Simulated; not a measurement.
## Slab bands of 3 layers of Li on Au(111)

Wanted: the bands of 3 layers of Li on Au(111), and its levels against the vacuum.

Main program and level: unnamed code; plane-wave DFT, PBEsol, built-in PAW, in the first sound run; inputs show where later runs differ.

### 1. Starting point

The cell holds 11 atoms: 8 Au and 3 Li. Its edges and angles: a = 2.885 Å, b = 2.885 Å, c = 41.556 Å, α = 90.0°, β = 90.0°, γ = 60.0°. Vacuum lies along c.

### 2. Relaxation

The structure is relaxed first, because levels and dipoles at a surface follow the positions of the outer atoms.

input.yaml reads:

```yaml
crystal:
  lattice:
    - [2.8849956672, 0.0, 0.0]
    - [1.4424978336, 2.4984795376, 0.0]
    - [0.0, 0.0, 41.5558909829]
  atoms:
    - { symbol: Au, position: [0.6666666667, 0.6666666667, 0.216575792] }
    - { symbol: Au, position: [0.0, 0.0, 0.2732606336] }
    - { symbol: Au, position: [0.3333333333, 0.3333333333, 0.3299454752] }
    - { symbol: Au, position: [0.6666666667, 0.6666666667, 0.3866303168] }
    - { symbol: Au, position: [0.0, 0.0, 0.4433151584] }
    - { symbol: Au, position: [0.3333333333, 0.3333333333, 0.5] }
    - { symbol: Au, position: [0.6666666667, 0.6666666667, 0.5566848416] }
    - { symbol: Au, position: [0.0, 0.0, 0.6133696832] }
    - { symbol: Li, position: [0.3333333333, 0.3333333333, 0.6700545248] }
    - { symbol: Li, position: [0.6666666667, 0.6666666667, 0.7267393664] }
    - { symbol: Li, position: [0.0, 0.0, 0.783424208] }
kpoints:
  mp_grid: { grid: [18, 18, 1] }
hamiltonian:
  xc: pbesol
scf:
  occupations: { method: fermi_dirac, width: 0.1 }
  convergence: { dr2_threshold: 1.0e-08 }
efield:
  axis: 3
  dipole_correction: true
  ramp_position: 0.97
  ramp_width: 0.06
relax:
  f_tol: 0.01
  max_steps: 60
  constraints: [{ sites: [2, 3, 4, 5] }]
output:
  write_potential: true
  write_density: true
  volumetric_format: npy
```

Run with:

```bash
dft run input.yaml --threads 4 --pin off --max-ram 12288MiB --backend cpu --events-out ev --progress --plain --runs-dir out
```

Numbers of over 12 decimals in the logs are rounded to 6 here.

The log of the run:

```text
Engine: dft, aarch64-unknown-linux-gnu
Pseudopotentials: kind: paw
Pseudopotential: Au, paw, valence charge 19, recommended cutoff 420 eV (normal), Au.paw
Pseudopotential: Li, paw, valence charge 3, recommended cutoff 420 eV (normal), Li.paw
Functional definition: PBEsol
  exchange = pbesol_x
  correlation = pbesol_c
Crystal: 11 atoms, lattice volume = 299.539 Å³
Basis set: ecut = 420 eV, 5851 PW (Γ), exchange–correlation on 40×40×576 points (8 copies of the dense FFT grid, shifted against one another)
Bands: 97, of which v1, the nominal top of the filled ones, is band 81 counted from 1 (80 counted from 0)
Symmetry: 6 space group operations
Space group: P3m1 (ITA 156), of the structure as read, at distance tolerance 6.7e-5 Å
k-points: 37 of 324 (time reversal used)
Non-local potential: Au, projectors of the file, l = 0: 3, l = 1: 2, l = 2: 2, l = 3: 1
Non-local potential: Li, projectors of the file, l = 0: 3, l = 1: 2, l = 2: 1
PAW form: soft (Blöchl's): semilocal exchange-correlation on the pseudo side does not see the compensation charge
PAW frozen core: Au, regenerated for the run's functional, and the local potential with it (the file was generated under x = pbe(κ = 0.804, μ = 0.219515), c = pbe(β = 0.066725))
PAW one-centre angular grid: Au, 590 points (default); XC on 64 Gauss nodes
PAW one-centre angular grid: Li, 110 points (default); XC on 64 Gauss nodes
Initial density: superposition of atomic densities (neutral atoms: chi_scale 0, normalization atom), corrected by the library's trained network
Initial wavefunctions: pseudopotential atomic-orbital guess
Functional: x = pbesol(κ = 0.804, μ = 0.123457), c = pbesol(β = 0.046)
SCF iter   1: F=—  HF=-104665.458205 eV  |F-HF|=—  |Δ(HF+E_count)|=         —  Δρ=5.31e-3  dr2=1.36e0  ethr=1.77e-3  p=0.061 e·Å  D=3.68e-2 V/Å  ΔV_dip=-1.53 eV  dr2_dipole=1.42e-1  V_vac-E_F(+/−)=3.18/4.70 eV  ⟨swp⟩=7.6  Hψ=14754  notcnv=0  defer=101
efield: sawtooth ramp at fractional position 0.9700 (set: `efield.ramp_position`, or a place that a band, a saddle search or an elastic batch's reference lends), width 0.0600; the density the first Hamiltonian is built on has a dipole p = 0.061 e·Å; the dipole correction subtracts the counter field D = 3.68e-2 V/Å, which shifts the + side's vacuum level by -1.53 eV against the − side's; the planar-averaged density in the ramp window peaks in size at 2.9e-5 e/Å³
preconditioner: auto → LDOS  [metal: Δε(μ)=0.008 eV  Ē_g=8.394 eV  σ=0.100 eV  W_gap=0.02  n_scr=32 (ndim 8)  ℏωp=20.5 eV  f_vac=0.367  D(μ)=4.19/eV (n_scr^D=20)  β→1.0]
SCF iter   2: F=—  HF=-104665.420695 eV  |F-HF|=—  |Δ(HF+E_count)|=   3.75e-2  Δρ=3.37e-3  dr2=4.27e-2  ethr=8.47e-4  p=0.078 e·Å  D=4.72e-2 V/Å  ΔV_dip=-1.96 eV  dr2_dipole=1.37e-3  V_vac-E_F(+/−)=3.38/5.34 eV  ⟨swp⟩=2.1  Hψ=4496  notcnv=0  defer=162
SCF iter   3: F=—  HF=-104665.414972 eV  |F-HF|=—  |Δ(HF+E_count)|=   5.72e-3  Δρ=1.76e-3  dr2=1.23e-2  ethr=2.66e-5  p=0.072 e·Å  D=4.33e-2 V/Å  ΔV_dip=-1.80 eV  dr2_dipole=1.89e-5  V_vac-E_F(+/−)=3.44/5.24 eV  ⟨swp⟩=2.8  Hψ=7424  notcnv=0  defer=162
SCF iter   4: F=—  HF=-104665.412217 eV  |F-HF|=—  |Δ(HF+E_count)|=   2.75e-3  Δρ=3.45e-4  dr2=7.57e-4  ethr=7.66e-6  p=0.072 e·Å  D=4.38e-2 V/Å  ΔV_dip=-1.82 eV  dr2_dipole=4.87e-6  V_vac-E_F(+/−)=3.46/5.28 eV  ⟨swp⟩=2.3  Hψ=5207  notcnv=0  defer=162
SCF iter   5: F=—  HF=-104665.412110 eV  |F-HF|=—  |Δ(HF+E_count)|=   1.07e-4  Δρ=9.32e-5  dr2=1.11e-4  ethr=4.70e-7  p=0.072 e·Å  D=4.35e-2 V/Å  ΔV_dip=-1.81 eV  dr2_dipole=3.58e-7  V_vac-E_F(+/−)=3.48/5.29 eV  ⟨swp⟩=2.1  Hψ=5263  notcnv=0  defer=162
SCF iter   6: F=—  HF=-104665.412119 eV  |F-HF|=—  |Δ(HF+E_count)|=   8.58e-6  Δρ=4.66e-5  dr2=2.03e-5  ethr=6.87e-8  p=0.072 e·Å  D=4.33e-2 V/Å  ΔV_dip=-1.80 eV  dr2_dipole=4.67e-7  V_vac-E_F(+/−)=3.50/5.30 eV  ⟨swp⟩=2.0  Hψ=5081  notcnv=0  defer=162
SCF iter   7: F=—  HF=-104665.412136 eV  |F-HF|=—  |Δ(HF+E_count)|=   1.75e-5  Δρ=2.27e-5  dr2=4.75e-6  ethr=1.26e-8  p=0.071 e·Å  D=4.29e-2 V/Å  ΔV_dip=-1.78 eV  dr2_dipole=6.38e-9  V_vac-E_F(+/−)=3.51/5.30 eV  ⟨swp⟩=2.2  Hψ=5145  notcnv=0  defer=162
SCF iter   8: F=—  HF=-104665.412515 eV  |F-HF|=—  |Δ(HF+E_count)|=   3.79e-4  Δρ=1.04e-5  dr2=8.38e-7  ethr=2.95e-9  p=0.071 e·Å  D=4.28e-2 V/Å  ΔV_dip=-1.78 eV  dr2_dipole=1.81e-9  V_vac-E_F(+/−)=3.52/5.30 eV  ⟨swp⟩=2.3  Hψ=5511  notcnv=0  defer=120
SCF iter   9: F=—  HF=-104665.412515 eV  |F-HF|=—  |Δ(HF+E_count)|=   4.24e-8  Δρ=3.64e-6  dr2=1.04e-7  ethr=5.21e-10  p=0.071 e·Å  D=4.27e-2 V/Å  ΔV_dip=-1.78 eV  dr2_dipole=3.44e-10  V_vac-E_F(+/−)=3.52/5.30 eV  ⟨swp⟩=2.7  Hψ=5613  notcnv=0  defer=120
SCF iter  10: F=—  HF=-104665.412515 eV  |F-HF|=—  |Δ(HF+E_count)|=   3.15e-8  Δρ=1.27e-6  dr2=1.10e-8  ethr=6.47e-11  p=0.071 e·Å  D=4.27e-2 V/Å  ΔV_dip=-1.77 eV  dr2_dipole=4.26e-10  V_vac-E_F(+/−)=3.52/5.30 eV  ⟨swp⟩=2.1  Hψ=5128  notcnv=0  defer=118
SCF iter  11: F=-104665.412515 eV  HF=-104665.412515 eV  |F-HF|=2.76e-9  |Δ(HF+E_count)|=   5.06e-9  Δρ=4.47e-7  dr2=1.44e-9  ethr=6.21e-12  p=0.071 e·Å  D=4.27e-2 V/Å  ΔV_dip=-1.77 eV  dr2_dipole=2.49e-11  V_vac-E_F(+/−)=3.52/5.30 eV  ⟨swp⟩=9.3  Hψ=22094  notcnv=0
SCF 1 converged in 11 iterations: F = -104665.412515 eV  dr2 = 1.44e-9
  greatest PAW one-centre occupation: 1.001 electrons in one spin orbital (limit 2), on the Au atom at site 7 (counted from 0), in its partial waves of l = 0
relax step   1: F+E_penalty+E_count = -104665.41251509 eV  Δ(F+E_penalty+E_count) = +0.000e0 eV  max|allowed force component| = 6.555e-1 eV/Å  Δτ_max = 0.0000 Å  (11 SCF iters, accepted)
Initial density: handed on by an earlier stage of this run
Initial wavefunctions: those handed on with the density
iter 1 solved again at ethr=4.11e-4 eV; its pass at ethr=3.10e-3 eV (dr2=6.62e-1 eV) is discarded
SCF iter   1: F=—  HF=-104665.559109 eV  |F-HF|=—  |Δ(HF+E_count)|=         —  Δρ=4.23e-3  dr2=5.86e-1  ethr=4.11e-4  p=0.071 e·Å  D=4.27e-2 V/Å  ΔV_dip=-1.77 eV  dr2_dipole=2.35e-1  V_vac-E_F(+/−)=3.52/5.29 eV  ⟨swp⟩=1.0  Hψ=12200  notcnv=0  defer=131
efield: sawtooth ramp at fractional position 0.9700 (set: `efield.ramp_position`, or a place that a band, a saddle search or an elastic batch's reference lends), width 0.0600; the density the first Hamiltonian is built on has a dipole p = 0.071 e·Å; the dipole correction subtracts the counter field D = 4.27e-2 V/Å, which shifts the + side's vacuum level by -1.77 eV against the − side's; the planar-averaged density in the ramp window peaks in size at 5.2e-6 e/Å³
[...]
SCF iter   8: F=—  HF=-104665.521751 eV  |F-HF|=—  |Δ(HF+E_count)|=   3.86e-4  Δρ=5.05e-6  dr2=6.74e-7  ethr=1.45e-9  p=0.068 e·Å  D=4.09e-2 V/Å  ΔV_dip=-1.70 eV  dr2_dipole=5.68e-7  V_vac-E_F(+/−)=3.61/5.31 eV  ⟨swp⟩=2.0  Hψ=5052  notcnv=0  defer=156
SCF iter   9: F=—  HF=-104665.521751 eV  |F-HF|=—  |Δ(HF+E_count)|=   2.37e-8  Δρ=2.49e-6  dr2=2.29e-7  ethr=4.19e-10  p=0.068 e·Å  D=4.09e-2 V/Å  ΔV_dip=-1.70 eV  dr2_dipole=2.13e-7  V_vac-E_F(+/−)=3.61/5.31 eV  ⟨swp⟩=1.5  Hψ=3684  notcnv=0  defer=156
SCF iter  10: F=-104665.521751 eV  HF=-104665.521751 eV  |F-HF|=1.27e-8  |Δ(HF+E_count)|=   6.77e-9  Δρ=4.64e-7  dr2=7.26e-9  ethr=6.21e-12  p=0.068 e·Å  D=4.09e-2 V/Å  ΔV_dip=-1.70 eV  dr2_dipole=6.91e-9  V_vac-E_F(+/−)=3.61/5.31 eV  ⟨swp⟩=8.7  Hψ=25584  notcnv=0
SCF 3 converged in 10 iterations: F = -104665.521751 eV  dr2 = 7.26e-9
relax step   3: F+E_penalty+E_count = -104665.52175068 eV  Δ(F+E_penalty+E_count) = -7.947e-3 eV  max|allowed force component| = 4.907e-2 eV/Å  Δτ_max = 0.0790 Å  (10 SCF iters, accepted)
SCF iter   1: F=—  HF=-104665.521866 eV  |F-HF|=—  |Δ(HF+E_count)|=         —  Δρ=2.12e-4  dr2=4.03e-3  ethr=2.96e-5  p=0.068 e·Å  D=4.09e-2 V/Å  ΔV_dip=-1.70 eV  dr2_dipole=1.96e-3  V_vac-E_F(+/−)=3.62/5.31 eV  ⟨swp⟩=2.4  Hψ=5210  notcnv=0  defer=157
efield: sawtooth ramp at fractional position 0.9700 (set: `efield.ramp_position`, or a place that a band, a saddle search or an elastic batch's reference lends), width 0.0600; the density the first Hamiltonian is built on has a dipole p = 0.068 e·Å; the dipole correction subtracts the counter field D = 4.09e-2 V/Å, which shifts the + side's vacuum level by -1.70 eV against the − side's; the planar-averaged density in the ramp window peaks in size at 6.2e-6 e/Å³
preconditioner: auto → LDOS  [metal: Δε(μ)=0.017 eV  Ē_g=8.470 eV  σ=0.100 eV  W_gap=0.04  n_scr=32 (ndim 8)  ℏωp=20.5 eV  f_vac=0.364  D(μ)=4.14/eV (n_scr^D=20)  β→1.0]
SCF iter   2: F=—  HF=-104665.521728 eV  |F-HF|=—  |Δ(HF+E_count)|=   1.38e-4  Δρ=9.58e-5  dr2=7.18e-5  ethr=2.50e-6  p=0.068 e·Å  D=4.09e-2 V/Å  ΔV_dip=-1.70 eV  dr2_dipole=1.11e-5  V_vac-E_F(+/−)=3.61/5.31 eV  ⟨swp⟩=1.0  Hψ=4144  notcnv=0  defer=157
SCF iter   3: F=—  HF=-104665.521739 eV  |F-HF|=—  |Δ(HF+E_count)|=   1.06e-5  Δρ=9.01e-5  dr2=5.79e-5  ethr=4.46e-8  p=0.068 e·Å  D=4.09e-2 V/Å  ΔV_dip=-1.70 eV  dr2_dipole=1.26e-7  V_vac-E_F(+/−)=3.61/5.31 eV  ⟨swp⟩=2.8  Hψ=6759  notcnv=0  defer=157
SCF iter   4: F=—  HF=-104665.521734 eV  |F-HF|=—  |Δ(HF+E_count)|=   4.72e-6  Δρ=1.87e-5  dr2=2.90e-6  ethr=3.60e-8  p=0.068 e·Å  D=4.09e-2 V/Å  ΔV_dip=-1.70 eV  dr2_dipole=1.40e-7  V_vac-E_F(+/−)=3.61/5.31 eV  ⟨swp⟩=2.0  Hψ=6120  notcnv=0  defer=157
SCF iter   5: F=—  HF=-104665.522110 eV  |F-HF|=—  |Δ(HF+E_count)|=   3.76e-4  Δρ=5.01e-6  dr2=2.68e-7  ethr=1.80e-9  p=0.068 e·Å  D=4.10e-2 V/Å  ΔV_dip=-1.70 eV  dr2_dipole=6.15e-8  V_vac-E_F(+/−)=3.61/5.31 eV  ⟨swp⟩=3.0  Hψ=5962  notcnv=0  defer=157
SCF iter   6: F=—  HF=-104665.522110 eV  |F-HF|=—  |Δ(HF+E_count)|=   3.39e-8  Δρ=2.96e-6  dr2=8.63e-8  ethr=1.67e-10  p=0.068 e·Å  D=4.10e-2 V/Å  ΔV_dip=-1.70 eV  dr2_dipole=1.85e-8  V_vac-E_F(+/−)=3.61/5.31 eV  ⟨swp⟩=2.2  Hψ=5809  notcnv=0  defer=157
SCF iter   7: F=-104665.522110 eV  HF=-104665.522110 eV  |F-HF|=1.66e-9  |Δ(HF+E_count)|=   6.56e-9  Δρ=8.67e-7  dr2=8.17e-9  ethr=6.21e-12  p=0.068 e·Å  D=4.10e-2 V/Å  ΔV_dip=-1.70 eV  dr2_dipole=9.72e-13  V_vac-E_F(+/−)=3.61/5.31 eV  ⟨swp⟩=8.6  Hψ=25615  notcnv=0
SCF 4 converged in 7 iterations: F = -104665.522110 eV  dr2 = 8.17e-9
relax step   4: F+E_penalty+E_count = -104665.52211016 eV  Δ(F+E_penalty+E_count) = -3.595e-4 eV  max|allowed force component| = 5.408e-3 eV/Å  Δτ_max = 0.0122 Å  (7 SCF iters, accepted)
NSCF: frozen V_eff on 37 k-points
the band table was solved once a step of the walk had ended and its energy, with any forces and stress, was formed, with the checks that follow a solve (18044 applications of the Hamiltonian). They found nothing against the state; the energy, forces and stress were not computed again (output.eigenvalues in the input reference)
WARN: The output density's exchange-correlation potential varies sharply where the density is thin. Do not read a vacuum level from v_tot or v_xc, or from such a field of the output density. On a cell that repeats whose density bears no net charge and no dipole along the vacuum's axis use v_es (v_loc + v_h of the components); under efield.dipole_correction with no amplitude use v_es + v_field, which holds any externa [...]
SCF converged after 7 iterations
Free energy (F): -104665.522110 eV
Harris-Foulkes:  -104665.522110 eV  (|F-HF|=1.66e-9)
Internal energy: -104665.390351 eV  (E = F + TS)
E sigma→0 (E₀):  -104665.456231 eV
Entropy (-TS):   -0.131759 eV (-11.978 meV/atom)
Fermi energy:    7.940789 eV
Dipole field:    D = 0.040989 V/Å  (p = 0.067851 e·Å, saw-weighted, corrected)
Work function:   Φ+ = 3.6084 eV   Φ− = 5.3117 eV
Levels:          The Fermi level and band energies are counted from a zero that moves with the ramp; work functions are not
--- Per-component energies (eV) ---
  E_band       = -3783.204073
  E_kinetic    = 4901.116802
  E_local      = -581373.574400  (includes V_loc(G=0)·N_el)
  E_nonlocal   = 520.987672
  E_hartree    = 288664.191075
  E_xc         = -1842.099800
  E_vxc        = -2234.932754  (∫ρ·V_xc dr)
  E_paw        = -76584.388715  (= ΣΔE_a)
  E_vpaw       = -2943.685049  (= ΣTr[D̂ρ^β])
  E_aug_tail   = 0.011520  (compensation charges beyond the density's cutoff)
  E_efield     = 0.001391  (sawtooth field / dipole correction)
  E_vefield    = 18.489059  (∫n·V_field dr)
  E_ewald      = 261045.888271
  E_core_change = 2.475833  (= ΣΔE_core)
  E_smearing   = -0.131759  (= −TS)
  E_closure    = 0.000000  (closes the sum)
  Σ components = -104665.522110   (vs F -104665.522110, Δ=0.00e0)
--- Forces (eV/Å), atoms counted from 1 ---
  atom   1  Au    -0.00000000     0.00000000     0.00017660
  atom   2  Au     0.00000000     0.00000000    -0.00014418
  atom   3  Au     0.00000000    -0.00000000     0.00799846
  atom   4  Au     0.00000000     0.00000000    -0.01379520
  atom   5  Au    -0.00000000     0.00000000     0.00297400
  atom   6  Au    -0.00000000    -0.00000000     0.00126609
  atom   7  Au     0.00000000    -0.00000000     0.00063599
  atom   8  Au    -0.00000000    -0.00000000    -0.00265019
  atom   9  Li     0.00000000    -0.00000000     0.00540801
  atom  10  Li     0.00000000    -0.00000000    -0.00182223
  atom  11  Li     0.00000000     0.00000000    -0.00006128
  max |Σ_I F_I| component: 1.39e-5 eV/Å
--- Band table (eV; the first three rows and the last of 37) ---
  k-point 0: bands = [... 77 lower, 5.5201, 5.5201, 5.8083, 5.8083, 5.8609, 5.9880, 5.9880, 6.6460, ... 12 higher]
  k-point 1: bands = [... 77 lower, 5.4296, 5.5241, 5.6844, 5.8129, 5.9154, 5.9932, 6.2871, 7.0070, ... 12 higher]
  k-point 2: bands = [... 77 lower, 5.4293, 5.5333, 5.8248, 5.8372, 6.0077, 6.2246, 6.7753, 7.6050, ... 12 higher]
  k-point 36: bands = [... 77 lower, 10.3195, 10.4989, 10.5120, 10.5744, 10.6284, 10.6943, 10.9271, 11.0201, ... 12 higher]
--- Relaxed structure (4 steps of the walk, 4 accepted, 0 SCFs on fresh bases) ---
  F+E_penalty+E_count = -104665.52211016 eV   max|allowed force component| = 5.408e-3 eV/Å
  atoms:
    - { symbol: Au, position: [0.666667, 0.666667, 0.216244] }
    - { symbol: Au, position: [4.120457623738464e-19, 0, 0.273454] }
    - { symbol: Au, position: [0.333333, 0.333333, 0.329945] }
    - { symbol: Au, position: [0.666667, 0.666667, 0.386630] }
    - { symbol: Au, position: [0.0, 0.0, 0.443315] }
    - { symbol: Au, position: [0.333333, 0.333333, 0.5] }
    - { symbol: Au, position: [0.666667, 0.666667, 0.556824] }
    - { symbol: Au, position: [3.9742465407033234e-18, 0, 0.615234] }
    - { symbol: Li, position: [0.333333, 0.333333, 0.664846] }
    - { symbol: Li, position: [0.666667, 0.666667, 0.727500] }
    - { symbol: Li, position: [5.896541883755318e-18, 0, 0.786190] }
```

Wall time 2.5 min (4 threads of Arm Neoverse V1, shared host); peak memory 1.3 GiB.

Relaxation path:

| step | energy less that of the first step (eV) | largest force component (eV/Å) |
| --- | --- | --- |
| 1 | 0.0000 | 0.6555 |
| 2 | -0.1013 | 0.2287 |
| 3 | -0.1092 | 0.0491 |
| 4 | -0.1096 | 0.0054 |

Forces are held to the 6 operations that the run works with; a distortion that breaks them can't arise in this run.

The atoms that moved most (Å):

| atom | dx | dy | dz | length |
| --- | --- | --- | --- | --- |
| Li9 | 0.000 | 0.000 | -0.216 | 0.216 |
| Li11 | 0.000 | 0.000 | 0.115 | 0.115 |
| Au8 | 0.000 | 0.000 | 0.077 | 0.077 |
| Li10 | 0.000 | 0.000 | 0.032 | 0.032 |
| Au1 | 0.000 | 0.000 | -0.014 | 0.014 |
| Au2 | 0.000 | 0.000 | 0.008 | 0.008 |
| Au7 | 0.000 | 0.000 | 0.006 | 0.006 |

The relaxed structure:

```cif
data_structure
_symmetry_space_group_name_H-M 'P 1'
_symmetry_Int_Tables_number 1
_cell_length_a 2.8850
_cell_length_b 2.8850
_cell_length_c 41.5559
_cell_angle_alpha 90.000
_cell_angle_beta 90.000
_cell_angle_gamma 60.000
_cell_volume 299.54
loop_
_atom_site_label
_atom_site_type_symbol
_atom_site_fract_x
_atom_site_fract_y
_atom_site_fract_z
_atom_site_occupancy
Au1 Au 0.66667 0.66667 0.21624 1
Au2 Au 0.00000 0.00000 0.27345 1
Au3 Au 0.33333 0.33333 0.32995 1
Au4 Au 0.66667 0.66667 0.38663 1
Au5 Au 0.00000 0.00000 0.44332 1
Au6 Au 0.33333 0.33333 0.50000 1
Au7 Au 0.66667 0.66667 0.55682 1
Au8 Au 0.00000 0.00000 0.61523 1
Li9 Li 0.33333 0.33333 0.66485 1
Li10 Li 0.66667 0.66667 0.72750 1
Li11 Li 0.00000 0.00000 0.78619 1
```

This step gave:

```
energy at zero smearing        : -104665.4562 eV
work function, upper face      : 3.608 eV
work function, lower face      : 5.312 eV
dipole along the normal        : 0.06785 e·Å
step between the vacuum levels : -1.703 eV
```

The relaxation took 4 steps and lowered the energy by 0.11 eV; the largest force on the free atoms ends at 0.0054 eV/Å.

The work function of the upper face is 3.61 eV.

[end of part 1 of 3]

[Logs are printed without paths, hosts, clocks, repeated set-up lines and the standing remarks that a program may print on its own settings, such as how far it seeks lower states.]

[Hosts, paths, dates, database ids (printed as entryN), source tags and the programs' standing remarks are cut or masked in the printed files.]

[Maps of the electrostatic potential energy from the program leave out the sawtooth potential of an applied field or a dipole correction, so their vacuum need not be flat; planar profiles and work functions include it.]
